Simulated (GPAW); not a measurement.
# 1T-CrSe2 monolayer in an electric field

How does 1T-CrSe2 monolayer screen a perpendicular field?

Main program and level: GPAW 26.7.0; GPAW, PAW setups; layer in a repeated cell with vacuum, relaxation of atoms and in-plane cell, in the first sound run; inputs show where later runs differ.

## 1. Starting point

The cell holds 3 atoms: 2 Se and 1 Cr. Its edges and angles: a = 3.210 Å, b = 3.210 Å, c = 19.269 Å, α = 90.0°, β = 90.0°, γ = 120.0°. Vacuum lies along c.

## 2. Relaxing the atoms

The atoms are relaxed first, since the surface dipole, and with it the work function, follows the positions of the outer layers.

The input, run.py:

```python
import json
import numpy as np
from ase import Atoms
from ase.filters import FrechetCellFilter
from ase.optimize import BFGS
from gpaw import GPAW, PW

slab = Atoms(
    ['Se', 'Cr', 'Se'],
    positions=[
        [1.60500, 0.92665, 8.00000],
        [0.00000, 0.00000, 9.63436],
        [-0.00000, 1.85329, 11.26873]],
    cell=[[3.21, 0.0, 0.0], [-1.605, 2.77994, 0.0], [0.0, 0.0, 19.2687]],
    pbc=[True, True, True],
    magmoms=[0.0, 3.0, 0.0])

slab.calc = GPAW(mode=PW(600), xc='PBE', kpts={'size': (12, 12, 1), 'gamma': True},
                 occupations={'name': 'fermi-dirac', 'width': 0.05}, nbands='160%',
                 convergence={'density': 1e-05}, maxiter=200,
                 symmetry={'tolerance': 1e-3}, txt='slab.txt')
result = {}
# The in-plane cell is free; stress needs a cell that repeats along all three vectors
path = []
opt = BFGS(FrechetCellFilter(slab, mask=[1, 1, 0, 0, 0, 1]), maxstep=0.2)
opt.attach(lambda: path.append((slab.get_potential_energy(), slab.positions.tolist(), slab.get_forces().tolist())))
result['relaxed'] = bool(opt.run(fmax=0.02, steps=45))
result['path'] = path
result['cell'] = slab.cell.tolist()
print('in-plane lattice', slab.cell.cellpar().round(4)[[0, 1, 5]])
energy = slab.get_potential_energy()
fermi = slab.calc.get_fermi_level()
v = slab.calc.get_electrostatic_potential().mean((0, 1)) - fermi
n = slab.calc.get_pseudo_density().mean((0, 1))
L = slab.cell[2, 2]
z = np.arange(len(v)) * L / len(v)
low, high = slab.positions[:, 2].min(), slab.positions[:, 2].max()
below, above = np.interp([low - 5.8, high + 5.8], z, v)
slopes = [np.interp(x, z, np.gradient(v, z)) for x in (low - 5.8, high + 5.8)]
eps = np.array([[slab.calc.get_eigenvalues(k, s) for k in range(len(slab.calc.get_ibz_k_points()))]
                for s in range(slab.calc.get_number_of_spins())]) - fermi
top, bottom = eps[eps < 0].max(), eps[eps > 0].min()
dipole = slab.get_dipole_moment()[2]
print(f'energy {energy:.4f} eV, Fermi level {fermi:.4f} eV, dipole {dipole:.5f} e A')
print(f'potential 5.8 A off the faces, from the Fermi level: lower {below:.4f} eV, upper {above:.4f} eV')
print(f'slope of the potential there: lower {slopes[0]:.5f}, upper {slopes[1]:.5f} eV/A')
print(f'nearest levels on the mesh: {top:.4f} and {bottom:.4f} eV')
print('magnetic moment', round(slab.get_magnetic_moment(), 3))
result.update(energy=energy, fermi=fermi, dipole=dipole, below=below, above=above, slopes=slopes, edges=[top, bottom],
              z=z.tolist(), v=v.tolist(), n=n.tolist(), positions=slab.positions.tolist(),
              forces=slab.get_forces(apply_constraint=False).tolist(), moments=slab.get_magnetic_moments().tolist())
json.dump(result, open('result.json', 'w'))
```

Command:

```sh
OMP_NUM_THREADS=1 OPENBLAS_NUM_THREADS=1 python run.py
```

What it wrote:

```text
Step          Energy          fmax
BFGS:    0      -17.503067        1.044798
BFGS:    1      -17.533725        0.934067
BFGS:    2      -17.686934        0.632239
BFGS:    3      -17.700041        0.601320
BFGS:    4      -17.748518        0.247900
BFGS:    5      -17.755537        0.082366
BFGS:    6      -17.756047        0.006850
in-plane lattice [  3.4506   3.4506 120.    ]
energy -17.7457 eV, Fermi level -1.9403 eV, dipole 0.00052 e A
potential 5.8 A off the faces, from the Fermi level: lower 5.5571 eV, upper 5.5560 eV
slope of the potential there: lower 0.00021, upper 0.00029 eV/A
nearest levels on the mesh: -0.0055 and 0.0034 eV
magnetic moment 2.162
```

Elapsed: 5.9 min, on 1 thread of Intel Xeon Platinum 8488C (Sapphire Rapids), shared host; peak memory 0.45 GiB.

This step gave:

```
dipole along the normal                    : 5.21e-4 e·Å
levels nearest the Fermi level on the mesh : -0.005548, 0.003428 eV from the Fermi level
site moments                               : -0.1379, 2.402, -0.1379 μB
sum of the site moments                    : 2.127 μB
```

Electrostatic potential energy of an electron (without an applied field's), less the Fermi level, planar mean against z:

```tsv
z (Å)	electrostatic potential energy of an electron (without an applied field's), less the Fermi level, planar mean (eV)
0	5.56
1	5.56
2	5.56
3	5.56
4	5.56
5	5.55
6	5.47
7	3.87
8	-16.3
9	-4.56
10	-7.55
11	-16.9
12	1.81
13	5.37
14	5.55
15	5.55
16	5.56
17	5.56
18	5.56
19	5.56
```

Table of pseudo valence density, planar mean by z:

```tsv
z (Å)	pseudo valence density, planar mean (e/Å³)
0.00	0
0.52	0
1.03	0
1.55	0
2.06	0
2.58	0
3.10	1.1e-6
3.61	3.7e-6
4.13	1.7e-5
4.65	7.5e-5
5.16	3.4e-4
5.68	0.00156
6.19	0.00734
6.71	0.0351
7.23	0.150
7.74	0.355
8.26	0.255
8.77	0.401
9.29	0.393
9.81	0.453
10.32	0.373
10.84	0.385
11.35	0.299
11.87	0.226
12.39	0.0583
12.90	0.0124
13.42	0.00261
13.94	5.6e-4
14.45	1.2e-4
14.97	2.8e-5
15.48	6.6e-6
16.00	1.3e-6
16.52	0
17.03	0
17.55	0
18.06	0
18.58	0
19.10	0
```

Site moment by atom:

```tsv
atom	site moment (μB)
Se1	-0.14
Cr2	2.40
Se3	-0.14
```

The relaxation lowered the energy of the cell by 0.254 eV (energies extrapolated to zero smearing; the optimiser's log prints free energies). The largest force left on a free atom is 0.0031 eV/Å.

## 3. The slab's potential

With the geometry fixed, the planar mean of the potential gives the vacuum level on each side.

This step: GPAW, PAW setups; slab in vacuum (GPAW 26.7.0).

The cell differs from the one that the last finished run ended in (c 19.269 → 18.993 Å).

run.py, as its differences from that of step 2:

```diff
@@ -3,4 +3,2 @@
 from ase import Atoms
-from ase.filters import FrechetCellFilter
-from ase.optimize import BFGS
 from gpaw import GPAW, PW
@@ -10,22 +8,15 @@
     positions=[
-        [1.60500, 0.92665, 8.00000],
-        [0.00000, 0.00000, 9.63436],
-        [-0.00000, 1.85329, 11.26873]],
-    cell=[[3.21, 0.0, 0.0], [-1.605, 2.77994, 0.0], [0.0, 0.0, 19.2687]],
-    pbc=[True, True, True],
+        [1.72529, 0.99610, 8.00000],
+        [-0.00000, -0.00000, 9.49638],
+        [-0.00000, 1.99219, 10.99277]],
+    cell=[[3.45058, -0.0, 0.0], [-1.72529, 2.98829, 0.0], [0.0, 0.0, 18.9928]],
+    pbc=[True, True, False],
     magmoms=[0.0, 3.0, 0.0])
 
-slab.calc = GPAW(mode=PW(600), xc='PBE', kpts={'size': (12, 12, 1), 'gamma': True},
+slab.calc = GPAW(mode=PW(400), xc='PBE', kpts={'size': (12, 12, 1), 'gamma': True},
                  occupations={'name': 'fermi-dirac', 'width': 0.05}, nbands='160%',
                  convergence={'density': 1e-05}, maxiter=200,
+                 poissonsolver={'dipolelayer': 'xy'},
                  symmetry={'tolerance': 1e-3}, txt='slab.txt')
 result = {}
-# The in-plane cell is free; stress needs a cell that repeats along all three vectors
-path = []
-opt = BFGS(FrechetCellFilter(slab, mask=[1, 1, 0, 0, 0, 1]), maxstep=0.2)
-opt.attach(lambda: path.append((slab.get_potential_energy(), slab.positions.tolist(), slab.get_forces().tolist())))
-result['relaxed'] = bool(opt.run(fmax=0.02, steps=45))
-result['path'] = path
-result['cell'] = slab.cell.tolist()
-print('in-plane lattice', slab.cell.cellpar().round(4)[[0, 1, 5]])
 energy = slab.get_potential_energy()
```

What it wrote:

```text
energy -17.6930 eV, Fermi level -1.8869 eV, dipole -0.00008 e A
potential 5.8 A off the faces, from the Fermi level: lower 5.5533 eV, upper 5.5589 eV
slope of the potential there: lower -0.00006, upper 0.00006 eV/A
nearest levels on the mesh: -0.0074 and 0.0041 eV
magnetic moment 2.161
```

It took 33 s on 1 thread; peak memory 0.23 GiB.

This step gave:

```
dipole along the normal                    : -7.53e-5 e·Å
levels nearest the Fermi level on the mesh : -0.007403, 0.004127 eV from the Fermi level
upper work function                        : 5.559 eV
lower work function                        : 5.553 eV
site moments                               : -0.1379, 2.400, -0.1379 μB
sum of the site moments                    : 2.124 μB
```

Electrostatic potential energy of an electron (without an applied field's), less the Fermi level, planar mean against z:

```tsv
z (Å)	electrostatic potential energy of an electron (without an applied field's), less the Fermi level, planar mean (eV)
0	5.56
1	5.55
2	5.55
3	5.55
4	5.55
5	5.55
6	5.43
7	3.00
8	-18.0
9	-5.73
10	-5.64
11	-18.0
12	3.06
13	5.43
14	5.55
15	5.56
16	5.56
17	5.56
18	5.56
```

The pseudo valence density, planar mean oscillates, so the rows of the table below give means over windows of 1 Å about each position, cut where the curve ends. Its maxima inside the range that stand out by 2 % of the span (Å: e/Å³): 7.6: 0.355, 8.4: 0.426, 9.5: 0.488, 10.6: 0.426, 11.4: 0.355. Its minima: 8.0: 0.201, 8.9: 0.367, 10.1: 0.367, 11.0: 0.201.

The pseudo valence density, planar mean by z; means over each step:

```tsv
z (Å)	pseudo valence density, planar mean (e/Å³)
4	2.6e-5
5	4.7e-4
6	0.00945
7	0.146
8	0.312
9	0.407
10	0.407
11	0.311
12	0.144
13	0.00929
14	4.5e-4
15	2.5e-5
```

The potential is flat to 5.8e-5 eV/Å where it is read, so the vacuum is wide enough.

## 4. Field on

A uniform field along the normal polarises the slab; the atoms stay fixed, so this is the electronic response alone.

run.py, as its differences from that of step 3:

```diff
@@ -4,2 +4,3 @@
 from gpaw import GPAW, PW
+from gpaw.external import ConstantElectricField
 
@@ -19,2 +20,3 @@
                  poissonsolver={'dipolelayer': 'xy'},
+                 external=ConstantElectricField(-0.2, [0, 0, 1]),
                  symmetry={'tolerance': 1e-3}, txt='slab.txt')
```

What it wrote:

```text
energy -17.6985 eV, Fermi level -1.8889 eV, dipole -0.06001 e A
potential 5.8 A off the faces, from the Fermi level: lower 5.0324 eV, upper 6.0857 eV
slope of the potential there: lower -0.00004, upper 0.00008 eV/A
nearest levels on the mesh: -0.0064 and 0.0040 eV
magnetic moment 2.161
```

Elapsed: 1.9 min, on 1 thread; peak memory 0.38 GiB.

This step gave:

```
dipole along the normal                                         : -0.06001 e·Å
levels nearest the Fermi level on the mesh                      : -0.006421, 0.004023 eV from the Fermi level
site moments                                                    : -0.1383, 2.400, -0.1375 μB
potential below the slab, the applied field's own ramp left out : 5.032 eV from the Fermi level
potential above the slab, the applied field's own ramp left out : 6.086 eV from the Fermi level
```

Electrostatic potential energy of an electron (without an applied field's), less the Fermi level, planar mean against z:

```tsv
z (Å)	electrostatic potential energy of an electron (without an applied field's), less the Fermi level, planar mean (eV)
0.0	5.56
0.5	5.03
1.0	5.03
1.5	5.03
2.0	5.03
2.5	5.03
3.0	5.03
3.5	5.03
4.0	5.03
4.5	5.03
5.0	5.03
5.5	5.01
6.0	4.92
6.5	4.49
7.0	2.55
7.5	-5.30
8.0	-18.3
8.5	-7.47
9.0	-5.83
9.5	-11.5
10.0	-5.54
10.5	-7.23
11.0	-17.7
11.5	-4.33
12.0	3.51
12.5	5.49
13.0	5.95
13.5	6.05
14.0	6.08
14.5	6.08
15.0	6.08
15.5	6.09
16.0	6.09
16.5	6.09
17.0	6.09
17.5	6.09
18.0	6.09
18.5	6.09
```

The dipole is now -0.0600 e Å, against -7.5e-5 in the run without a field.

## 5. Field on

run.py, as its differences from that of step 4:

```diff
@@ -20,3 +20,3 @@
                  poissonsolver={'dipolelayer': 'xy'},
-                 external=ConstantElectricField(-0.2, [0, 0, 1]),
+                 external=ConstantElectricField(-0.1, [0, 0, 1]),
                  symmetry={'tolerance': 1e-3}, txt='slab.txt')
```

What it wrote:

```text
energy -17.6941 eV, Fermi level -1.8875 eV, dipole -0.03000 e A
potential 5.8 A off the faces, from the Fermi level: lower 5.2937 eV, upper 5.8203 eV
slope of the potential there: lower -0.00005, upper 0.00007 eV/A
nearest levels on the mesh: -0.0064 and 0.0041 eV
magnetic moment 2.161
```

Run time: 1.9 min. Hardware: 1 thread; peak memory 0.38 GiB.

This step gave:

```yaml
dipole_along_the_normal: -0.03000 e·Å
levels_nearest_the_fermi_level_on_the_mesh: -0.006439, 0.004081 eV from the Fermi level
site_moments: -0.1381, 2.400, -0.1377 μB
sum_of_the_site_moments: 2.125 μB
potential_below_the_slab_the_applied_field_s_own_ramp_left_out: 5.294 eV from the Fermi level
potential_above_the_slab_the_applied_field_s_own_ramp_left_out: 5.820 eV from the Fermi level
```

Table of electrostatic potential energy of an electron (without an applied field's), less the Fermi level, planar mean by z:

```tsv
z (Å)	electrostatic potential energy of an electron (without an applied field's), less the Fermi level, planar mean (eV)
0.0	5.56
0.5	5.29
1.0	5.29
1.5	5.29
2.0	5.29
2.5	5.29
3.0	5.29
3.5	5.29
4.0	5.29
4.5	5.29
5.0	5.29
5.5	5.27
6.0	5.17
6.5	4.74
7.0	2.78
7.5	-5.11
8.0	-18.2
8.5	-7.38
9.0	-5.78
9.5	-11.5
10.0	-5.59
10.5	-7.33
11.0	-17.8
11.5	-4.52
12.0	3.29
12.5	5.25
13.0	5.69
13.5	5.79
14.0	5.81
14.5	5.82
15.0	5.82
15.5	5.82
16.0	5.82
16.5	5.82
17.0	5.82
17.5	5.82
18.0	5.82
18.5	5.82
```

The dipole is now -0.0300 e Å, against -7.5e-5 in the run without a field.

## 6. Field on

run.py, as its differences from that of step 5:

```diff
@@ -20,3 +20,3 @@
                  poissonsolver={'dipolelayer': 'xy'},
-                 external=ConstantElectricField(-0.1, [0, 0, 1]),
+                 external=ConstantElectricField(-0.05, [0, 0, 1]),
                  symmetry={'tolerance': 1e-3}, txt='slab.txt')
```

What it wrote:

```text
energy -17.6929 eV, Fermi level -1.8872 eV, dipole -0.01500 e A
potential 5.8 A off the faces, from the Fermi level: lower 5.4248 eV, upper 5.6881 eV
slope of the potential there: lower -0.00005, upper 0.00006 eV/A
nearest levels on the mesh: -0.0064 and 0.0041 eV
magnetic moment 2.161
```

Elapsed: 1.9 min, on 1 thread; peak memory 0.38 GiB.

Electrostatic potential energy of an electron (without an applied field's), less the Fermi level, planar mean against z:

```tsv
z (Å)	electrostatic potential energy of an electron (without an applied field's), less the Fermi level, planar mean (eV)
0.0	5.56
0.5	5.42
1.0	5.42
1.5	5.42
2.0	5.42
2.5	5.42
3.0	5.42
3.5	5.42
4.0	5.42
4.5	5.42
5.0	5.42
5.5	5.40
6.0	5.30
6.5	4.86
7.0	2.89
7.5	-5.02
8.0	-18.1
8.5	-7.33
9.0	-5.76
9.5	-11.5
10.0	-5.62
10.5	-7.38
11.0	-17.9
11.5	-4.61
12.0	3.17
12.5	5.12
13.0	5.56
13.5	5.66
14.0	5.68
14.5	5.69
15.0	5.69
15.5	5.69
16.0	5.69
16.5	5.69
17.0	5.69
17.5	5.69
18.0	5.69
18.5	5.69
```

## 7. In a field

run.py, as its differences from that of step 6:

```diff
@@ -20,3 +20,3 @@
                  poissonsolver={'dipolelayer': 'xy'},
-                 external=ConstantElectricField(-0.05, [0, 0, 1]),
+                 external=ConstantElectricField(0.05, [0, 0, 1]),
                  symmetry={'tolerance': 1e-3}, txt='slab.txt')
```

What it wrote:

```text
energy -17.6929 eV, Fermi level -1.8872 eV, dipole 0.01500 e A
potential 5.8 A off the faces, from the Fermi level: lower 5.6881 eV, upper 5.4248 eV
slope of the potential there: lower -0.00006, upper 0.00005 eV/A
nearest levels on the mesh: -0.0064 and 0.0041 eV
magnetic moment 2.161
```

Run time: 1.9 min. Hardware: 1 thread; peak memory 0.39 GiB.

## 8. In a field

run.py, as its differences from that of step 7:

```diff
@@ -20,3 +20,3 @@
                  poissonsolver={'dipolelayer': 'xy'},
-                 external=ConstantElectricField(0.05, [0, 0, 1]),
+                 external=ConstantElectricField(0.1, [0, 0, 1]),
                  symmetry={'tolerance': 1e-3}, txt='slab.txt')
```

What it wrote:

```text
energy -17.6941 eV, Fermi level -1.8875 eV, dipole 0.03000 e A
potential 5.8 A off the faces, from the Fermi level: lower 5.8203 eV, upper 5.2937 eV
slope of the potential there: lower -0.00007, upper 0.00005 eV/A
nearest levels on the mesh: -0.0064 and 0.0041 eV
magnetic moment 2.161
```

Wall time 1.9 min (1 thread); peak memory 0.38 GiB.

(Continued in part 2 of 2.)

[Logs are printed without paths, hosts, clocks, repeated set-up lines and the standing remarks that a program may print on its own settings, such as how far it seeks lower states.]

[Hosts, paths, dates, database ids (printed as entryN), source tags and the programs' standing remarks are cut or masked in the printed files.]
